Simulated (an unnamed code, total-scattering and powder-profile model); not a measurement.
# The PDF of K2MoCl4

Space group P4/mmm (no. 123), a = 7.5374 Å, c = 3.4878 Å.

```csv
site,atom,x,y,z
1a,Mo,0,0,0
2e,K,1/2,0,1/2
4j,Cl,0.2266,0.7734,0
```

A made-up structure: cell and coordinates come from a PBE relaxation of a made-up starting structure.

Simulated PDF in the usual small-box form: Gaussian pair peaks weighted by bi bj/⟨b⟩² (atomic numbers for X-rays), the baseline −4πρ₀r, resolution damping and a Fourier cut at Qmax. Settings: X-ray weights (bi = Z), Uiso Mo 0.0061, K 0.0078, Cl 0.0075 Å², Qmax 18 Å⁻¹, Qdamp 0.03 Å⁻¹, Qbroad 0 Å⁻¹, δ₂ 1 Å², r up to 10.0 Å.

Q: Where are the maxima of G(r), and which pairs make the first ones?

| maximum (Å) | G (Å⁻²) | heaviest pairs near it |
| --- | --- | --- |
| 2.41 | 1.7 | Mo–Cl 2.415 Å, 4 per Mo on average |
| 3.23 | 2.2 | K–Cl 3.195 Å, 8 per K on average |
| 4.19 | 4.4 | Mo–K 4.153 Å, 8 per Mo on average; Mo–Cl 4.242 Å, 8 per Mo on average; Cl–Cl 4.122 Å, 2 per Cl on average |

Weights bi bj/⟨b⟩² an atom pair: Mo–Mo 3.95, Mo–K 1.79, Mo–Cl 1.60, K–K 0.81, K–Cl 0.72, Cl–Cl 0.65.

Maxima of clear prominence from the shortest distance on, r in Å (G in Å⁻²): 2.41 (1.7), 3.23 (2.2), 4.19 (4.4), 4.90 (-0.9), 5.35 (-0.5), 5.99 (2.5), 6.42 (2.4), 6.99 (1.5), 7.48 (0.0), 8.24 (3.1), 9.25 (1.1).

Partial contributions at the maxima (each with its share of the baseline):

```csv
r (Å),Mo-Mo,Mo-K,Mo-Cl,K-K,K-Cl,Cl-Cl
2.40,-0.1,-0.2,2.4,-0.1,-0.2,-0.2
3.25,0.0,-0.2,-0.4,0.0,2.7,0.1
4.20,-0.2,2.8,2.3,-0.1,-0.5,0.1
4.90,-0.2,-0.3,-0.6,-0.1,-0.5,0.8
5.35,-0.2,-0.3,-0.6,0.4,-0.5,0.8
6.00,-0.2,-0.3,1.0,-0.2,2.3,-0.1
6.40,-0.2,1.5,-0.8,0.7,1.0,0.1
7.00,0.3,-0.4,2.6,0.0,-0.7,-0.2
7.50,0.7,-0.5,0.3,0.2,-0.7,0.0
8.25,1.3,-0.5,-0.2,0.4,0.9,1.1
9.25,-0.4,-0.5,2.1,-0.3,-0.2,0.3
```

The run (unnamed code, cell relaxation, PBE, K2MoCl4, 7 atoms, k-mesh 4×4×6, cutoff 420 eV) took 13 s on 4 threads of Intel Xeon Platinum 8581C at 2.10GHz (Emerald Rapids), shared host.

[Logs are printed without paths, hosts, clocks, repeated set-up lines and the standing remarks that a program may print on its own settings, such as how far it seeks lower states.]

[A formula made up here can match a known compound.]
